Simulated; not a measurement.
# C on Mg(0001): change of the work function

Wanted: Δφ(θ) for C/Mg(0001), starting from the fcc site.

Method: plane-wave DFT, PBE, built-in PAW.

Most raw output is cut from this account.

## Step 1: The structure

The cell holds 4 atoms: 4 Mg. Its edges and angles: a = 3.210 Å, b = 3.210 Å, c = 25.820 Å, α = 90.0°, β = 90.0°, γ = 60.0°. Vacuum lies along c.

## Step 2: The clean slab

The bare slab comes first, as the zero from which every change is counted. The two lowest layers are held at bulk places and the upper ones relax. The dipole correction removes the false field that a one-sided slab makes across the periodic vacuum, so each face gets a flat vacuum level of its own.

Input file input.yaml:

```yaml
crystal:
  lattice:
    - [3.21, 0.0, 0.0]
    - [1.605, 2.7799415461, 0.0]
    - [0.0, 0.0, 25.81956]
  atoms:
    - { symbol: Mg, position: [0.6666666667, 0.6666666667, 0.3485729424] }
    - { symbol: Mg, position: [0.0, 0.0, 0.4495243141] }
    - { symbol: Mg, position: [0.6666666667, 0.6666666667, 0.5504756859] }
    - { symbol: Mg, position: [0.0, 0.0, 0.6514270576] }
kpoints:
  mp_grid: { grid: [12, 12, 1] }
hamiltonian:
  xc: pbe
scf:
  occupations: { method: fermi_dirac, width: 0.1 }
  convergence: { dr2_threshold: 1.0e-08 }
efield:
  axis: 3
  dipole_correction: true
  ramp_position: 0.97
  ramp_width: 0.06
relax:
  f_tol: 0.02
  max_steps: 60
  constraints: [{ sites: [0, 1] }]
output:
  write_potential: true
  write_density: true
  volumetric_format: npy
```

Started as:

```console
$ dft run input.yaml --threads 4 --pin off --max-ram 16384MiB --backend cpu --events-out ev --progress --plain --runs-dir out
```

It took 5.3 s on 4 threads of Arm Neoverse V1, shared host; peak memory 0.47 GiB; 16 s of CPU time.

Relaxation path:

| step | energy less that of the first step (eV) | largest force component (eV/Å) |
| --- | --- | --- |
| 1 | 0.0000 | 0.0442 |
| 2 | -0.0007 | 0.0154 |

Forces are held to the 6 operations that the run works with; a distortion that breaks them can't arise in this run.

The atoms that moved most (Å):

| atom | dx | dy | dz | length |
| --- | --- | --- | --- | --- |
| Mg4 | 0.000 | 0.000 | 0.029 | 0.029 |
| Mg3 | 0.000 | 0.000 | 0.005 | 0.005 |

The relaxed structure:

```cif
data_structure
_symmetry_space_group_name_H-M 'P 1'
_symmetry_Int_Tables_number 1
_cell_length_a 3.2100
_cell_length_b 3.2100
_cell_length_c 25.8196
_cell_angle_alpha 90.000
_cell_angle_beta 90.000
_cell_angle_gamma 60.000
_cell_volume 230.40
loop_
_atom_site_label
_atom_site_type_symbol
_atom_site_fract_x
_atom_site_fract_y
_atom_site_fract_z
_atom_site_occupancy
Mg1 Mg 0.66667 0.66667 0.34857 1
Mg2 Mg 0.00000 0.00000 0.44952 1
Mg3 Mg 0.66667 0.66667 0.55067 1
Mg4 Mg 0.00000 0.00000 0.65254 1
```

Numbers from this step:

| Item | Value |
| --- | --- |
| energy at zero smearing | -7694.5790 eV |
| work function, upper face | 3.787 eV |
| dipole along the normal | 2.19e-4 e·Å |

Running mean over 2.60652 Å of the planar mean; the ramp of the sawtooth is left out. Table of electron's electrostatic potential energy less the Fermi level by z:

| z (Å) | electron's electrostatic potential energy less the Fermi level (eV) |
| --- | --- |
| 3.5 | 3.79 |
| 4.0 | 3.79 |
| 4.5 | 3.79 |
| 5.0 | 3.78 |
| 5.5 | 3.74 |
| 6.0 | 3.64 |
| 6.5 | 3.35 |
| 7.0 | 2.60 |
| 7.5 | 0.686 |
| 8.0 | -2.09 |
| 8.5 | -3.58 |
| 9.0 | -4.02 |
| 9.5 | -4.07 |
| 10.0 | -4.04 |
| 10.5 | -4.02 |
| 11.0 | -4.01 |
| 11.5 | -4.00 |
| 12.0 | -3.99 |
| 12.5 | -3.98 |
| 13.0 | -3.98 |
| 13.5 | -3.99 |
| 14.0 | -4.00 |
| 14.5 | -3.99 |
| 15.0 | -3.95 |
| 15.5 | -3.89 |
| 16.0 | -3.97 |
| 16.5 | -4.06 |
| 17.0 | -3.95 |
| 17.5 | -3.30 |
| 18.0 | -1.31 |
| 18.5 | 1.45 |
| 19.0 | 2.90 |
| 19.5 | 3.47 |
| 20.0 | 3.68 |
| 20.5 | 3.75 |
| 21.0 | 3.78 |
| 21.5 | 3.78 |
| 22.0 | 3.79 |
| 22.5 | 3.79 |

The relaxation took 2 steps and lowered the energy by 7.4e-4 eV; the largest force on the free atoms ends at 0.015 eV/Å.

The work function of the upper face is 3.79 eV.

## Step 3: Adsorbate added, k-mesh 4×4×1, coverage 0.111 ML

System of this step: C/Mg(0001). The cell holds 37 atoms: 36 Mg and 1 C. Its edges and angles: a = 9.630 Å, b = 9.630 Å, c = 27.098 Å, α = 90.0°, β = 90.0°, γ = 60.0°. Vacuum lies along c.

The clean slab as it ended is repeated in the plane and the adsorbate is set on one face; the cell's size fixes the coverage, and the k-mesh shrinks with it to keep the sampling density about even. Adsorbate and upper layers relax, since the dipole depends on the height.

Input file input.yaml:

```yaml
crystal:
  lattice:
    - [9.6299999999, 0.0, 0.0]
    - [4.815, 8.3398246384, 0.0]
    - [0.0, 0.0, 27.0976354405]
  atoms:
    - { symbol: Mg, position: [0.2222222222, 0.2222222222, 0.3321323006] }
    - { symbol: Mg, position: [0.0, 0.0, 0.4283222433] }
    - { symbol: Mg, position: [0.2222222222, 0.2222222222, 0.5247003011] }
    - { symbol: Mg, position: [0.0, 0.0, 0.621760774] }
    - { symbol: Mg, position: [0.2222222222, 0.5555555556, 0.3321323006] }
    - { symbol: Mg, position: [0.0, 0.3333333333, 0.4283222433] }
    - { symbol: Mg, position: [0.2222222222, 0.5555555556, 0.5247003011] }
    - { symbol: Mg, position: [0.0, 0.3333333333, 0.621760774] }
[... 25 atom lines left out ...]
    - { symbol: Mg, position: [0.6666666667, 0.6666666667, 0.4283222433] }
    - { symbol: Mg, position: [0.8888888889, 0.8888888889, 0.5247003011] }
    - { symbol: Mg, position: [0.6666666667, 0.6666666667, 0.621760774] }
    - { symbol: C, position: [0.1111111111, 0.1111111111, 0.6678676994] }
kpoints:
  mp_grid: { grid: [4, 4, 1] }
hamiltonian:
  xc: pbe
scf:
  occupations: { method: fermi_dirac, width: 0.1 }
  convergence: { dr2_threshold: 1.0e-08 }
efield:
  axis: 3
  dipole_correction: true
  ramp_position: 0.97
  ramp_width: 0.06
relax:
  f_tol: 0.02
  max_steps: 60
  constraints:
    - { sites: [0, 1, 4, 5, 8, 9, 12, 13, 16, 17, 20, 21, 24, 25, 28, 29, 32, 33] }
output:
  write_potential: true
  write_density: true
  volumetric_format: npy
```

Run time: 14 min. Hardware: 4 threads; peak memory 7.7 GiB; 44 min of CPU time.

Relaxation path:

| step | energy less that of the first step (eV) | largest force component (eV/Å) |
| --- | --- | --- |
| 1 | 0.0000 | 1.4383 |
| 2 | -0.2275 | 0.9447 |
| 3 | -0.3613 | 0.2394 |
| 4 | -0.4557 | 0.3754 |
| 5 | -0.5507 | 0.5182 |
| 6 | -0.6784 | 0.7313 |
| 7 | -0.8569 | 0.9850 |
| 8 | -1.0938 | 1.2365 |
| 9 | -1.3824 | 1.4147 |
| 10 | -1.7082 | 1.4210 |
| 11 | -2.0235 | 1.1323 |
| 12 | -2.2483 | 0.4824 |
| 13 | -2.3634 | 0.0989 |
| 14 | -2.3878 | 0.0189 |

Forces are held to the 6 operations that the run works with; a distortion that breaks them can't arise in this run.

The atoms that moved most (Å):

| atom | dx | dy | dz | length |
| --- | --- | --- | --- | --- |
| C37 | 0.000 | 0.000 | -2.459 | 2.459 |
| Mg32 | -0.042 | 0.024 | 0.104 | 0.115 |
| Mg24 | 0.000 | -0.048 | 0.104 | 0.115 |
| Mg20 | 0.042 | 0.024 | 0.104 | 0.115 |
| Mg27 | 0.041 | -0.024 | 0.062 | 0.078 |
| Mg3 | -0.041 | -0.024 | 0.062 | 0.078 |
| Mg11 | 0.000 | 0.047 | 0.062 | 0.078 |
| Mg4 | -0.020 | -0.012 | -0.059 | 0.064 |

Final coordinates:

```xyz
37
Lattice="9.6300 0.0000 0.0000 4.8150 8.3398 0.0000 0.0000 0.0000 27.0976" Properties=species:S:1:pos:R:3
Mg    3.2100    1.8533    9.0000
Mg    0.0000    0.0000   11.6065
Mg    3.1689    1.8296   14.2802
Mg   -0.0204   -0.0118   16.7889
Mg    4.8150    4.6332    9.0000
Mg    1.6050    2.7799   11.6065
Mg    4.8136    4.6340   14.2601
Mg    1.6050    2.8035   16.7889
Mg    6.4200    7.4132    9.0000
Mg    3.2100    5.5599   11.6065
Mg    6.4200    7.4606   14.2802
Mg    3.2132    5.5580   16.8519
Mg    6.4200    1.8533    9.0000
Mg    3.2100    0.0000   11.6065
Mg    6.4200    1.8517   14.2601
Mg    3.2304   -0.0118   16.7889
Mg    8.0250    4.6332    9.0000
Mg    4.8150    2.7799   11.6065
Mg    8.0264    4.6340   14.2601
Mg    4.8566    2.8040   16.9526
Mg    9.6300    7.4132    9.0000
Mg    6.4200    5.5599   11.6065
Mg    9.6711    7.3895   14.1809
Mg    6.4200    5.5118   16.9526
Mg    9.6300    1.8533    9.0000
Mg    6.4200    0.0000   11.6065
Mg    9.6711    1.8296   14.2802
Mg    6.4200    0.0037   16.8519
Mg   11.2350    4.6332    9.0000
Mg    8.0250    2.7799   11.6065
Mg   11.2350    4.6807   14.1809
Mg    7.9834    2.8040   16.9526
Mg   12.8400    7.4132    9.0000
Mg    9.6300    5.5599   11.6065
Mg   12.7989    7.3895   14.1809
Mg    9.6268    5.5580   16.8519
C     1.6050    0.9266   15.6390
```

Numbers from this step:

```
energy at zero smearing        : -69500.8322 eV
work function, upper face      : 3.733 eV
work function, lower face      : 3.775 eV
dipole along the normal        : 0.01863 e·Å
step between the vacuum levels : -0.04198 eV
```

Running mean over 2.60652 Å of the planar mean; the ramp of the sawtooth is left out. The electron's electrostatic potential energy less the Fermi level by z:

| z (Å) | electron's electrostatic potential energy less the Fermi level (eV) |
| --- | --- |
| 4 | 3.77 |
| 5 | 3.76 |
| 6 | 3.63 |
| 7 | 2.59 |
| 8 | -2.09 |
| 9 | -4.01 |
| 10 | -4.03 |
| 11 | -4.02 |
| 12 | -3.99 |
| 13 | -3.87 |
| 14 | -4.04 |
| 15 | -4.27 |
| 16 | -4.25 |
| 17 | -4.08 |
| 18 | -1.42 |
| 19 | 2.80 |
| 20 | 3.62 |
| 21 | 3.72 |
| 22 | 3.73 |
| 23 | 3.73 |

The relaxation took 14 steps and lowered the energy by 2.4 eV; the largest force on the free atoms ends at 0.019 eV/Å.

The covered face has 3.73 eV, -0.05 eV against the clean one; the bare back face has moved by -0.02 eV, a measure of how thin the slab is. The added atoms end 1.3 Å under the highest substrate atom on average, so this is no overlayer any more.

## Step 4: Adsorbate added, k-mesh 6×6×1, coverage 0.25 ML

System of this step: C/Mg(0001). The cell holds 17 atoms: 16 Mg and 1 C. Its edges and angles: a = 6.420 Å, b = 6.420 Å, c = 27.098 Å, α = 90.0°, β = 90.0°, γ = 60.0°. Vacuum lies along c.

Another coverage, to see how the dipoles act on each other as their distance changes.

Input file input.yaml:

```yaml
crystal:
  lattice:
    - [6.4199999999, 0.0, 0.0]
    - [3.21, 5.5598830922, 0.0]
    - [0.0, 0.0, 27.0976354405]
  atoms:
    - { symbol: Mg, position: [0.3333333333, 0.3333333333, 0.3321323006] }
    - { symbol: Mg, position: [0.0, 0.0, 0.4283222433] }
    - { symbol: Mg, position: [0.3333333333, 0.3333333333, 0.5247003011] }
    - { symbol: Mg, position: [0.0, 0.0, 0.621760774] }
    - { symbol: Mg, position: [0.3333333333, 0.8333333333, 0.3321323006] }
    - { symbol: Mg, position: [0.0, 0.5, 0.4283222433] }
    - { symbol: Mg, position: [0.3333333333, 0.8333333333, 0.5247003011] }
    - { symbol: Mg, position: [0.0, 0.5, 0.621760774] }
    - { symbol: Mg, position: [0.8333333333, 0.3333333333, 0.3321323006] }
    - { symbol: Mg, position: [0.5, 0.0, 0.4283222433] }
    - { symbol: Mg, position: [0.8333333333, 0.3333333333, 0.5247003011] }
    - { symbol: Mg, position: [0.5, 0.0, 0.621760774] }
    - { symbol: Mg, position: [0.8333333333, 0.8333333333, 0.3321323006] }
    - { symbol: Mg, position: [0.5, 0.5, 0.4283222433] }
    - { symbol: Mg, position: [0.8333333333, 0.8333333333, 0.5247003011] }
    - { symbol: Mg, position: [0.5, 0.5, 0.621760774] }
    - { symbol: C, position: [0.1666666667, 0.1666666667, 0.6678676994] }
kpoints:
  mp_grid: { grid: [6, 6, 1] }
hamiltonian:
  xc: pbe
scf:
  occupations: { method: fermi_dirac, width: 0.1 }
  convergence: { dr2_threshold: 1.0e-08 }
efield:
  axis: 3
  dipole_correction: true
  ramp_position: 0.97
  ramp_width: 0.06
relax:
  f_tol: 0.02
  max_steps: 60
  constraints: [{ sites: [0, 1, 4, 5, 8, 9, 12, 13] }]
output:
  dos: { projected: true, e_range: [-8, 4] }
  write_potential: true
  write_density: true
  volumetric_format: npy
  elf: true
```

Run time: 3.7 min. Hardware: 4 threads; peak memory 2.3 GiB.

The steps of the relaxation:

| step | energy less that of the first step (eV) | largest force component (eV/Å) |
| --- | --- | --- |
| 1 | 0.0000 | 1.4368 |
| 2 | -0.2067 | 0.9577 |
| 3 | -0.2967 | 0.5265 |
| 4 | -0.3896 | 0.2602 |
| 5 | -0.4445 | 0.3191 |
| 6 | -0.5233 | 0.5328 |
| 7 | -0.6657 | 0.8628 |
| 8 | -0.8947 | 1.2794 |
| 9 | -1.2164 | 1.6324 |
| 10 | -1.6083 | 1.7665 |
| 11 | -2.0155 | 1.5162 |
| 12 | -2.3318 | 0.8475 |
| 13 | -2.4708 | 0.3177 |
| 14 | -2.4956 | 0.0399 |
| 15 | -2.4962 | 0.0334 |
| 16 | -2.4966 | 0.0014 |

Forces are held to the 6 operations that the run works with; a distortion that breaks them can't arise in this run.

The atoms that moved most (Å):

| atom | dx | dy | dz | length |
| --- | --- | --- | --- | --- |
| C17 | 0.000 | 0.000 | -2.473 | 2.473 |
| Mg16 | 0.000 | 0.000 | 0.167 | 0.167 |
| Mg15 | 0.000 | 0.000 | -0.109 | 0.109 |
| Mg7 | 0.000 | 0.029 | 0.088 | 0.093 |
| Mg11 | 0.025 | -0.015 | 0.088 | 0.093 |
| Mg3 | -0.025 | -0.015 | 0.088 | 0.093 |
| Mg12 | 0.029 | -0.017 | -0.082 | 0.089 |
| Mg8 | 0.000 | 0.033 | -0.082 | 0.089 |

The relaxed structure:

```xyz
17
Lattice="6.4200 0.0000 0.0000 3.2100 5.5599 0.0000 0.0000 0.0000 27.0976" Properties=species:S:1:pos:R:3
Mg    3.2100    1.8533    9.0000
Mg    0.0000    0.0000   11.6065
Mg    3.1846    1.8386   14.3066
Mg   -0.0289   -0.0167   16.7660
Mg    4.8150    4.6332    9.0000
Mg    1.6050    2.7799   11.6065
Mg    4.8150    4.6625   14.3066
Mg    1.6050    2.8133   16.7660
Mg    6.4200    1.8533    9.0000
Mg    3.2100    0.0000   11.6065
Mg    6.4454    1.8386   14.3066
Mg    3.2389   -0.0167   16.7660
Mg    8.0250    4.6332    9.0000
Mg    4.8150    2.7799   11.6065
Mg    8.0250    4.6332   14.1090
Mg    4.8150    2.7799   17.0152
C     1.6050    0.9266   15.6247
```

This step gave:

| Item | Value |
| --- | --- |
| energy at zero smearing | -31027.9774 eV |
| work function, upper face | 3.692 eV |
| work function, lower face | 3.753 eV |
| dipole along the normal | 0.01191 e·Å |
| step between the vacuum levels | -0.06040 eV |

The density of states has structure finer than the step of the table below, so its rows give means over 0.25 eV, whole bins alone (the curve runs from -8 to 1.98 eV). Peaks (eV: height): -5.050: 31.8, -3.580: 20.7, -1.440: 22.7, -1.080: 22.7, -0.060: 19.7, 0.120: 20.4, 0.480: 20.8.

Density of states against energy, zero at the Fermi level; means over each step:

energy (eV), density of states (states/eV a cell) and a bar:
```
    -6.50        0.0 
    -6.25        1.1 ###
    -6.00        1.7 #####
    -5.75        2.0 #####
    -5.50        2.6 #######
    -5.25        0.5 #
    -5.00        7.4 ###################
    -4.75        1.4 ####
    -4.50        4.3 ###########
    -4.25        5.2 #############
    -4.00        4.2 ###########
    -3.75        4.2 ###########
    -3.50        8.7 #######################
    -3.25        3.2 ########
    -3.00        6.9 ##################
    -2.75        4.0 ##########
    -2.50        5.2 ##############
    -2.25        8.2 #####################
    -2.00        4.9 #############
    -1.75        7.4 ###################
    -1.50        6.3 ################
    -1.25        8.2 #####################
    -1.00        9.2 ########################
    -0.75        5.2 ##############
    -0.50        7.5 ####################
    -0.25        7.8 ####################
     0.00        9.6 #########################
     0.25        6.7 #################
     0.50        8.1 #####################
     0.75        6.7 #################
     1.00        7.0 ##################
     1.25       11.5 ##############################
     1.50        8.8 #######################
     1.75        8.6 ######################
```

Projected DOS per atom over height of the atomic layer and energy from the Fermi level. Layers: Mg4 Mg4 Mg4 C Mg4 from below.

Values in states/eV, 22 rows by 5 columns, each cell a mean:
```
0.10 0.09 0.13 0.29 0.14
0.13 0.12 0.12 0.31 0.19
0.18 0.12 0.14 0.31 0.13
0.14 0.07 0.10 0.34 0.11
0.19 0.20 0.17 0.57 0.24
0.10 0.11 0.14 0.55 0.16
0.25 0.25 0.21 0.68 0.17
0.31 0.31 0.25 0.95 0.22
0.23 0.15 0.18 1.43 0.31
0.44 0.40 0.28 0.92 0.24
0.23 0.23 0.15 1.02 0.18
0.35 0.26 0.19 1.40 0.24
0.28 0.29 0.25 1.46 0.28
0.26 0.22 0.24 0.68 0.22
0.21 0.23 0.16 0.39 0.19
0.23 0.19 0.33 0.48 0.23
0.07 0.21 0.17 0.13 0.05
0.09 0.24 0.08 0.06 0.01
0.03 0.06 0.01 0.01 0.00
0.00 0.00 0.00 0.00 0.00
0.00 0.00 0.00 0.00 0.00
0.00 0.00 0.00 0.00 0.00
```
Columns: height of the atomic layer (Å) from 9 to 16.8 (not evenly spaced); rows upwards: energy from the Fermi level (eV) from -7.96 to 1.95.

Electrostatic potential energy in the ca plane at fractional y = 0.000, with atoms of Mg within 0.2 Å of it. With pseudopotentials it is smooth inside the atoms' cores, unlike the true potential.

Ten even steps from '0' (-50 eV) to '9' (4 eV), each cell a mean:
```
99999999998600168999999986001689999999999999
99999999999854689999999998545789999999999999
99999888999988899998889999888999999999999999
99998888999999999988889999999999999999999999
99998888999999999988889999999999999999999999
99999888999988899998889999888899999999999999
99999999999854689999999997535789999999999999
99999999998610168999999986001689999999999999
99999999998500058999999986000589999999999999
99999999998731378999999997313789999999999999
99999989999877789999899998877899999999999999
99998888999998999998888999999999999999999999
99998878999999999998788999999999999999999999
99998888999998999998888999999999999999999999
99999989999877789999899998877899999999999999
99999999998731378999999997313789999999999999
99999999998500058999999985000589999999999999
```
Columns run along c (16.0 Å, from fractional 0.26 to 0.85 of the cell; values clipped at the 3rd and 97th percentile), rows up along a (6.4 Å). Atoms in or near the plane, at fractional coordinates: Mg at (0.43, 0.00), Mg at (0.62, 0.00), Mg at (0.43, 0.50), Mg at (0.62, 0.51).

Valence density in the ca plane at fractional y = 0.000, with atoms of Mg within 0.2 Å of it. It is the smooth field of the valence electrons, not physical close to the nuclei.

Ten steps, logarithmic in the rise over the least value, from '0' (0 e/Å³) to '9' (25 e/Å³), each cell a mean:
```
00000000000278620000000002797200000000000000
00000000000023200000000000242000000000000000
00000000000000000000000000000000000000000000
00000000000000000000000000000000000000000000
00000000000000000000000000000000000000000000
00000000000000000000000000000000000000000000
00000000000134200000000000343000000000000000
00000000000279620000000002797200000000000000
00000000000389720000000002798200000000000000
00000000000157510000000011465100000000000000
00000000000011100000001111111000000000000000
00000000000000000000011121100000000000000000
00000000000000000000111221100000000000000000
00000000000000000000011121100000000000000000
00000000000011100000001111111000000000000000
00000000000156410000000011464100000000000000
00000000000389720000000002898300000000000000
```
Columns run along c (16.0 Å, from fractional 0.26 to 0.85 of the cell), rows up along a (6.4 Å). Atoms in or near the plane, at fractional coordinates: Mg at (0.43, 0.00), Mg at (0.62, 0.00), Mg at (0.43, 0.50), Mg at (0.62, 0.51).

ELF in the ca plane at fractional y = 0.000, with atoms of Mg within 0.2 Å of it. It is the smooth field of the valence electrons, not physical close to the nuclei.

Ten even steps from '0' (0.00) to '9' (0.79), each cell a mean:
```
25789998762154413777654311444214421000000000
24788766664123114775555530232035421000000000
24675222466421246642135653212466421000000000
24652001356666666520014667778887421000000000
24652001356666666520014667778887421000000000
24675223565421246642135653212466421000000000
24788766664123214775555530232135421000000000
25789998762144413777654311444214421000000000
25789998762243422776544312434203321000000000
25789887763144313765445541343113311000000000
25677545665211125652236885211123210000000000
24663101456543466530015999643343210000000000
24652000356677776520015999865443210000000000
24663101456543466530015998643343210000000000
25677545665211125652236885110123210000000000
25789988763144313765445541343113311000000000
25789998762242422776544312434203321000000000
```
Columns run along c (16.0 Å, from fractional 0.26 to 0.85 of the cell), rows up along a (6.4 Å). Atoms in or near the plane, at fractional coordinates: Mg at (0.43, 0.00), Mg at (0.62, 0.00), Mg at (0.43, 0.50), Mg at (0.62, 0.51).

The relaxation took 16 steps and lowered the energy by 2.5 eV; the largest force on the free atoms ends at 0.0014 eV/Å.

By hand: a sheet of dipoles makes a step −p/(ε₀A) in the electron's potential. With e/ε₀ = 180.95 V·Å, p = 0.01191 e·Å and A = 35.69 Å², that is −180.95 × (0.01191) / 35.69 = -0.060 eV, and the two vacuum levels of the run differ by -0.060 eV.

The covered face has 3.69 eV, -0.10 eV against the clean one; the bare back face has moved by -0.04 eV, a measure of how thin the slab is. The added atoms end 1.4 Å under the highest substrate atom on average, so this is no overlayer any more.

(Continued in part 2 of 2.)

[Logs are printed without paths, hosts, clocks, repeated set-up lines and the standing remarks that a program may print on its own settings, such as how far it seeks lower states.]

[Hosts, paths, dates, database ids (printed as entryN), source tags and the programs' standing remarks are cut or masked in the printed files.]

[Maps of the electrostatic potential energy from the program leave out the sawtooth potential of an applied field or a dipole correction, so their vacuum need not be flat; planar profiles and work functions include it.]

[The density of states shown here was stored with 400 of the rows of the run's finer table, so its peaks can read low, often by over a quarter, or be missed, and its means over a window can be off by a tenth or more.]
